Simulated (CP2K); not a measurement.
# Core excitations of trichlorosilane

Where do the core excitations of trichlorosilane lie (Cl L₂,₃ and Si L₂,₃ edges), and which settings decide that?

Calculated with CP2K 2026.2; linear-response TDDFT with core-valence separation, all-electron GAPW.

## (1) Starting point

Bond lengths: Cl1–Si2 2.038 Å, Si2–Cl3 2.038 Å, Si2–Cl4 2.038 Å, Si2–H5 1.485 Å. Angles: Cl1–Si2–Cl3 107.2°, Cl1–Si2–Cl4 107.2°, Cl1–Si2–H5 111.7°, Cl3–Si2–Cl4 107.2°, Cl3–Si2–H5 111.7°, Cl4–Si2–H5 111.7°.

## (2) Relaxing the start structure

The start structure is a rough guess, built from the bonding pattern.

run.inp reads:

```
&GLOBAL
  PROJECT mol
  RUN_TYPE GEO_OPT
  PRINT_LEVEL LOW
  PREFERRED_DIAG_LIBRARY SCALAPACK
&END GLOBAL
&MOTION
  &GEO_OPT
    OPTIMIZER BFGS
    MAX_ITER 60
    MAX_FORCE 6.0E-4
    MAX_DR 6.0E-3
    RMS_DR 3.0E-3
  &END GEO_OPT
&END MOTION
&FORCE_EVAL
  &DFT
    BASIS_SET_FILE_NAME BASIS_MOLOPT_UZH
    POTENTIAL_FILE_NAME POTENTIAL_UZH
    CHARGE 0
    &MGRID
      CUTOFF 320
      REL_CUTOFF 40
    &END MGRID
    &SCF
      EPS_SCF 1.0E-6
      MAX_SCF 60
    &END SCF
    &XC
      &XC_FUNCTIONAL PBE
      &END XC_FUNCTIONAL
    &END XC
  &END DFT
  &SUBSYS
    &CELL
      ABC 11 11 11
      PERIODIC XYZ
    &END CELL
    &TOPOLOGY
      &CENTER_COORDINATES
      &END CENTER_COORDINATES
    &END TOPOLOGY
    &COORD
      Cl   -0.931200    1.651600   -0.590700
      Si    0.004900    0.002000    0.155100
      Cl   -0.998900   -1.627200   -0.546100
      Cl    1.873300   -0.047600   -0.657400
      H     0.051900    0.021200    1.639200
    &END COORD
    &KIND Cl
      BASIS_SET TZV2P-MOLOPT-PBE-GTH-q7
      POTENTIAL GTH-PBE-q7
    &END KIND
    &KIND Si
      BASIS_SET TZV2P-MOLOPT-PBE-GTH-q4
      POTENTIAL GTH-PBE-q4
    &END KIND
    &KIND H
      BASIS_SET TZV2P-MOLOPT-PBE-GTH-q1
      POTENTIAL GTH-PBE-q1
    &END KIND
  &END SUBSYS
&END FORCE_EVAL
```

Run with:

```
$ OMP_NUM_THREADS=2 cp2k.psmp -i run.inp -o run.out
```

Numbers of over 12 decimals in the logs are rounded to 6 here.

The log of the run:

```text
 [... set-up and first SCF ...]
    13 DIIS/Diag.  0.40E-06    1.1     0.00000033       -49.5974280350 -3.60E-12
  *** SCF run converged in    13 steps ***
  Electronic density on regular grids:        -26.0000000000       -0.0000000000
  Core density on regular grids:               25.9999999974       -0.0000000026
  Total charge density on r-space grids:       -0.0000000026
  Total charge density g-space grids:          -0.0000000026
  Overlap energy of the core charge distribution:               1.25959e-08
[...]
Total charge density on r-space grids:       -0.0000000027
  Total charge density g-space grids:          -0.0000000027
  Overlap energy of the core charge distribution:               1.50007e-08
  Self energy of the core charge distribution:               -112.769730
  Core Hamiltonian energy:                                     25.866269
  Hartree energy:                                              47.625872
  Exchange-correlation energy:                                -10.320898
  Total energy:                                               -49.598487
 ENERGY| Total FORCE_EVAL ( QS ) energy [hartree]            -49.598487
```

Elapsed: 67 s, on 2 threads of Arm Neoverse N1, shared host; peak memory 0.73 GiB; 1.9 min of CPU time.

The optimisation converged. Bond lengths (Å): Cl1–Si2 2.041, Si2–Cl3 2.041, Si2–Cl4 2.041, Si–H 1.475.

## (3) Cl L₂,₃ edge, PBEh(45%), aug-pc-2

One atom of each bonding pattern is excited: Cl1 (bonded to Si), counted 3 times.

run.inp reads:

```
&GLOBAL
  PROJECT mol
  RUN_TYPE ENERGY
  PRINT_LEVEL LOW
  PREFERRED_DIAG_LIBRARY SCALAPACK
&END GLOBAL
&FORCE_EVAL
  &DFT
    BASIS_SET_FILE_NAME EMSL_BASIS_SETS
    POTENTIAL_FILE_NAME POTENTIAL
    AUTO_BASIS RI_XAS MEDIUM
    CHARGE 0
    &MGRID
      CUTOFF 300
      REL_CUTOFF 50
      NGRIDS 5
    &END MGRID
    &QS
      METHOD GAPW
    &END QS
    &POISSON
      PERIODIC NONE
      PSOLVER WAVELET
    &END POISSON
    &SCF
      SCF_GUESS ATOMIC
      EPS_SCF 1.0E-07
      MAX_SCF 60
    &END SCF
    &RELATIVISTIC
      METHOD ZORA
      ZORA_TYPE MP
      TRANSFORMATION ATOM
    &END RELATIVISTIC
    &XC
      &XC_FUNCTIONAL
        &HYB_GGA_XC_PBEH
          _BETA 0.45
        &END HYB_GGA_XC_PBEH
      &END XC_FUNCTIONAL
      &HF
        FRACTION 0.45
        &MEMORY
          MAX_MEMORY 3000
        &END MEMORY
      &END HF
    &END XC
    &XAS_TDP
      &DONOR_STATES
        DEFINE_EXCITED BY_INDEX
        ATOM_LIST 1
        STATE_TYPES 2p
        N_SEARCH 20
        LOCALIZE
      &END DONOR_STATES
      TAMM_DANCOFF T
      N_EXCITED 16
      EXCITATIONS RCS_SINGLET
      EXCITATIONS RCS_TRIPLET
      SOC
      GRID Cl 150 200
      &KERNEL
        RI_REGION 3
        &XC_FUNCTIONAL
          &HYB_GGA_XC_PBEH
            _BETA 0.45
          &END HYB_GGA_XC_PBEH
        &END XC_FUNCTIONAL
        &EXACT_EXCHANGE
          FRACTION 0.45
        &END EXACT_EXCHANGE
      &END KERNEL
    &END XAS_TDP
    &LOCALIZE
    &END LOCALIZE
  &END DFT
  &SUBSYS
    &CELL
      ABC 12 12 12
      PERIODIC NONE
    &END CELL
    &TOPOLOGY
      &CENTER_COORDINATES
      &END CENTER_COORDINATES
    &END TOPOLOGY
    &COORD
      Cl   -0.945718    1.680425   -0.557155
      Si    0.003575    0.001426    0.110126
      Cl   -1.014686   -1.654437   -0.511779
      Cl    1.906786   -0.047969   -0.625089
      H     0.050043    0.020555    1.583896
    &END COORD
    &KIND Cl
      BASIS_SET aug-pc-2
      POTENTIAL ALL
    &END KIND
    &KIND Si
      BASIS_SET aug-pc-2
      POTENTIAL ALL
    &END KIND
    &KIND H
      BASIS_SET aug-pc-2
      POTENTIAL ALL
    &END KIND
  &END SUBSYS
&END FORCE_EVAL
```

The log of the run:

```text
[banner, memory and clock lines left out]
 [... set-up lines ...]
 [... banner ...]
 TOTAL NUMBERS AND MAXIMUM NUMBERS
  Total number of            - Atomic kinds:                                   3
                             - Atoms:                                          5
                             - Shell sets:                                    61
                             - Shells:                                        73
                             - Primitive Cartesian functions:                132
                             - Cartesian basis functions:                    261
                             - Spherical basis functions:                    223
  Maximum angular momentum of the orbital basis functions:                     3
 SCF PARAMETERS         Density guess:                                    ATOMIC
                        max_scf:                                              60
                        max_scf_history:                                       0
                        max_diis:                                              4
                        eps_scf:                                        1.00E-07
                        eps_scf_history:                                0.00E+00
                        eps_diis:                                       1.00E-01
                        eps_eigval:                                     1.00E-05
                        level_shift [a.u.]:                             0.000000
                        Mixing method:                           DIRECT_P_MIXING
                        No outer SCF
 Extrapolation method: initial_guess
 Number of electrons:                                                         66
 Number of occupied orbitals:                                                 33
 Number of molecular orbitals:                                                33
 Number of orbital functions:                                                223
 Number of independent orbital functions:                                    223
 SCF WAVEFUNCTION OPTIMIZATION
  Step     Update method      Time    Convergence         Total energy    Change
 POWELL| Error in trust region
     1 P_Mix/Diag. 0.40E+00   51.3     0.41689907     -1677.6893220222 -1.68E+03
     2 P_Mix/Diag. 0.40E+00    4.5     0.23592893     -1677.4654205510  2.24E-01
     3 P_Mix/Diag. 0.40E+00    4.4     0.14554708     -1677.3598950655  1.06E-01
     4 P_Mix/Diag. 0.40E+00    4.4     0.09264964     -1677.3077591742  5.21E-02
     5 DIIS/Diag.  0.43E-02    4.4     0.06912313     -1677.2806951153  2.71E-02
     6 DIIS/Diag.  0.80E-03    4.4     0.00125964     -1677.2465203574  3.42E-02
     7 DIIS/Diag.  0.33E-03    4.4     0.00042499     -1677.2465221266 -1.77E-06
     8 DIIS/Diag.  0.23E-03    4.4     0.00017447     -1677.2465221658 -3.92E-08
     9 DIIS/Diag.  0.72E-04    4.4     0.00008251     -1677.2465222545 -8.87E-08
    10 DIIS/Diag.  0.20E-04    4.4     0.00000910     -1677.2465222766 -2.21E-08
    11 DIIS/Diag.  0.86E-05    4.4     0.00000182     -1677.2465222771 -4.42E-10
    12 DIIS/Diag.  0.78E-06    4.4     0.00000069     -1677.2465222772 -9.50E-11
    13 DIIS/Diag.  0.48E-06    4.4     0.00000016     -1677.2465222772 -2.73E-12
    14 DIIS/Diag.  0.80E-07    4.4     0.00000011     -1677.2465222772  2.05E-12
    15 DIIS/Diag.  0.36E-07    4.4     0.00000002     -1677.2465222772  4.55E-13
  *** SCF run converged in    15 steps ***
  Electronic density on regular grids:        -33.7845378406       32.2154621594
  Core density on regular grids:               66.0000000000       -0.0000000000
  Hard and soft densities (Lebedev):         -135.5277366053     -103.3122748339
  Total Rho_soft + Rho1_hard - Rho1_soft      -65.9999996120
  Total charge density (r-space):               0.0000003880
  Total Rho_soft + Rho0_soft (g-space):         0.0000003549
  Overlap energy of the core charge distribution:               6.73169e-08
  Self energy of the core charge distribution:               -723.598160
  Core Hamiltonian energy:                                   -965.332319
  Hartree energy:                                             174.609440
  Exchange-correlation energy:                                 -9.928343
  Hartree-Fock Exchange energy:                               -46.576016
  GAPW| Exc from hard and soft atomic rho1:                   -49.258502
  GAPW| local Eh = 1 center integrals:                        -57.162621
  Total energy:                                             -1677.246522
  !===========================================================================!
  !                              XAS TDP                                      !
  !    Starting TDDFPT driven X-rays absorption spectroscopy calculations     !
  !===========================================================================!
  # Create and initialize the XAS_TDP environment
 LOCALIZE| The spread relative to a set of orbitals is computed
 LOCALIZE| Orbitals to be localized: Those with index between          1 and       20
 LOCALIZE| Spread defined by the Berry phase operator
 LOCALIZE| Optimal unitary transformation generated by Jacobi algorithm
  XAS_TDP| Reference calculation: Restricted Closed-Shell Kohn-Sham
  XAS_TDP| Tamm-Dancoff Approximation (TDA): On
  XAS_TDP| Transition Dipole Representation: VELOCITY
  XAS_TDP| EPS_PGF_XAS: 1.0E-05 (= EPS_PGF_ORB)
  XAS_TDP| EPS_FILTER: 1.0E-10
  XAS_TDP| Radial Grid(s) Info: Kind,  na,  nr
                                  Cl, 150, 200
  XAS_TDP| RI Region's Radius:  3.00 Ang
  XAS_TDP| XC Kernel Functional(s) used for the kernel:
 [... set-up lines ...]
  XAS_TDP| Exact Exchange Kernel: Yes
  EXACT_EXCHANGE| Scale: 0.450
  EXACT_EXCHANGE| Potential : Coulomb
  EXACT_EXCHANGE| EPS_SCREENING: 1.0E-08
  XAS_TDP| Overlap matrix occupation:  1.00
  # Localizing core orbitals for better identification
    Spread Functional     sum_in -w_i ln(|z_in|^2)    sum_in w_i(1-|z_in|^2)
                          sum_in w_i(1-|z_in|^2)/n
    Initial Spread (Berry) :                50.1767856619       39.7226988848
                                             1.9861349442
    Localization by iterative Jacobi rotation
    Localization  for spin   1 converged in   3510 iterations
    Spread Functional     sum_in -w_i ln(|z_in|^2)    sum_in w_i(1-|z_in|^2)
                          sum_in w_i(1-|z_in|^2)/n
    Total Spread (Berry) :                   3.2325975802        3.2238422859
                                             0.1611921143
  # Diagonalize localized MOs wrt the KS matrix in the subspace of each excited
    atom for better donor state identification.
  # Assign the relevant subset of the   20  lowest energy MOs to excited atoms
                    Associated    Associated        Distance to   MO spread (Ang^2)
  Spin  MO index    atom index     atom kind    MO center (Ang)   -w_i ln(|z_ij|^2)
     1         2             1            Cl          8.873E-07           3.171E-03
     1         6             1            Cl          8.252E-04           6.564E-02
     1         9             1            Cl          6.830E-04           5.738E-02
     1        13             1            Cl          8.199E-05           5.730E-02
     1        15             1            Cl          8.310E-05           5.730E-02
  # Integrating the xc kernel on the atomic grids ...
      Excited atom, natoms in RI_REGION:
                 1                    3
  # Computing the RI 3-center Coulomb integrals ...
  # Computing the RI 3-center Exchange integrals for batch    1(/   1) of 1 atoms of kind: Cl
  # Start of calculations for donor state of type 2p for atom   1 of kind Cl
    The following localized MO(s) have been associated with the donor state(s)
    based on the overlap with the components of a minimal STO basis:
                                             Spin   MO index     overlap(sum)
                                                1          9          1.59853
                                                1         13          1.38656
                                                1         15          1.35160
    The next best overlap for spin 1 is 0.00630 for MO with index    6
    Mulliken population analysis retricted to the associated MO(s) yields:
                                                  Spin  MO index     charge
                                                     1         9      1.000
                                                     1        13      1.000
                                                     1        15      1.000
    Calculations done:
    First singlet XAS excitation energy (eV):                200.484347
    First triplet XAS excitation energy (eV):                200.238089
    First SOC XAS excitation energy (eV):                    199.723872
  !===========================================================================!
  !     End of TDDFPT driven X-rays absorption spectroscopy calculations      !
  !===========================================================================!
 ENERGY| Total FORCE_EVAL ( QS ) energy [hartree]          -1677.246522
```

Wall time 2.3 min (2 threads); peak memory 2.8 GiB.

223 basis functions. The leading line of an atom is its first one with 35 % of the strongest within 2.5 eV of its lowest line over the strength cut. The first lines with a strength over 0.0003, states within 0.01 eV together:

| atom | energy (eV) | states | strength, one atom |
| --- | --- | --- | --- |
| Cl1 (bonded to Si), 3 alike | 199.87 | 2 | 0.0095 |
|  | 201.38 | 2 | 0.0019 |
|  | 201.40 | 1 | 0.0022 |
|  | 201.43 | 2 | 0.0012 |
|  | 201.45 | 2 | 0.0037 |
|  | 201.55 | 3 | 0.0005 |
|  | 201.69 | 1 | 0.0028 |

Broadened with Gaussians of full width 0.5 eV, alike atoms added (oscillator strength per eV; rows of zeros left out):

| E (eV) | sum |
| --- | --- |
| 199.25 | 0.001 |
| 199.50 | 0.012 |
| 199.75 | 0.045 |
| 200.00 | 0.045 |
| 200.25 | 0.011 |
| 200.50 | 0.001 |
| 201.00 | 0.008 |
| 201.25 | 0.041 |
| 201.50 | 0.064 |
| 201.75 | 0.046 |
| 202.00 | 0.036 |
| 202.25 | 0.024 |
| 202.50 | 0.008 |
| 202.75 | 0.015 |
| 203.00 | 0.032 |
| 203.25 | 0.037 |
| 203.50 | 0.036 |
| 203.75 | 0.040 |
| 204.00 | 0.045 |
| 204.25 | 0.038 |
| 204.50 | 0.042 |
| 204.75 | 0.074 |
| 205.00 | 0.062 |
| 205.25 | 0.026 |
| 205.50 | 0.022 |
| 205.75 | 0.022 |
| 206.00 | 0.017 |
| 206.25 | 0.031 |

## (4) GW2X correction, Cl L₂,₃ edge

Changed: GW2X switched on. The orbitals of the earlier run with this functional and basis are copied in, so most of the SCF is skipped.

Edit run.inp of step 3 so:

```diff
@@ -25,3 +25,3 @@
     &SCF
-      SCF_GUESS ATOMIC
+      SCF_GUESS RESTART
       EPS_SCF 1.0E-07
@@ -72,2 +72,4 @@
       &END KERNEL
+      &GW2X
+      &END GW2X
     &END XAS_TDP
```

The log of the run:

```text
 [... SCF ...]
 Total energy:                                             -1677.246522
 [...]
  # Start of calculations for donor state of type 2p for atom   1 of kind Cl
    The following localized MO(s) have been associated with the donor state(s)
    based on the overlap with the components of a minimal STO basis:
                                             Spin   MO index     overlap(sum)
                                                1          9          1.59853
                                                1         13          1.38656
                                                1         15          1.35160
    The next best overlap for spin 1 is 0.00630 for MO with index    6
    Mulliken population analysis retricted to the associated MO(s) yields:
                                                  Spin  MO index     charge
                                                     1         9      1.000
                                                     1        13      1.000
                                                     1        15      1.000
    - GW2X correction for donor MO with spin  1 and MO index    9:
                             iteration                convergence (eV)
                                     1                       10.857013
                                     2                        1.244560
                                     3                        0.007362
      Final GW2X shift for this donor MO (eV):   2.527858
    - GW2X correction for donor MO with spin  1 and MO index   13:
                             iteration                convergence (eV)
                                     1                       10.894262
[...]
Final GW2X shift for this donor MO (eV):   2.563307
    - GW2X correction for donor MO with spin  1 and MO index   15:
                             iteration                convergence (eV)
[...]
2                        1.256286
                                     3                        0.007500
      Final GW2X shift for this donor MO (eV):   2.562669
    Calculations done:
    First singlet XAS excitation energy (eV):                203.046967
    First triplet XAS excitation energy (eV):                202.766558
    First SOC XAS excitation energy (eV):                    202.263182
    Ionization potentials for XPS (GW2X + SOC):              208.048401
                                                             206.527882
                                                             206.453578
  !===========================================================================!
  !     End of TDDFPT driven X-rays absorption spectroscopy calculations      !
  !===========================================================================!
 ENERGY| Total FORCE_EVAL ( QS ) energy [hartree]          -1674.985919
```

Run time: 84 s. Hardware: 2 threads; peak memory 3.1 GiB; 2.5 min of CPU time.

The closing ENERGY line (-1674.986 Ha) differs from the SCF total energy (-1677.247 Ha); it is printed after the GW2X step and isn't used here.

The lowest line over the strength cut lies at 202.43 eV, against 199.87 eV (PBEh(45%), aug-pc-2).

Core ionisation energies at this level: Cl1 206.45/206.53/208.05 eV; the 2p½ level lies 1.56 eV above the 2p3/2 pair.

[end of part 1 of 2]

[Banner, clock and machine lines of the logs are left out without a mark of their own.]

[Logs are printed without paths, hosts, clocks, repeated set-up lines and the standing remarks that a program may print on its own settings, such as how far it seeks lower states.]

[Hosts, paths, dates, database ids (printed as entryN), source tags and the programs' standing remarks are cut or masked in the printed files.]
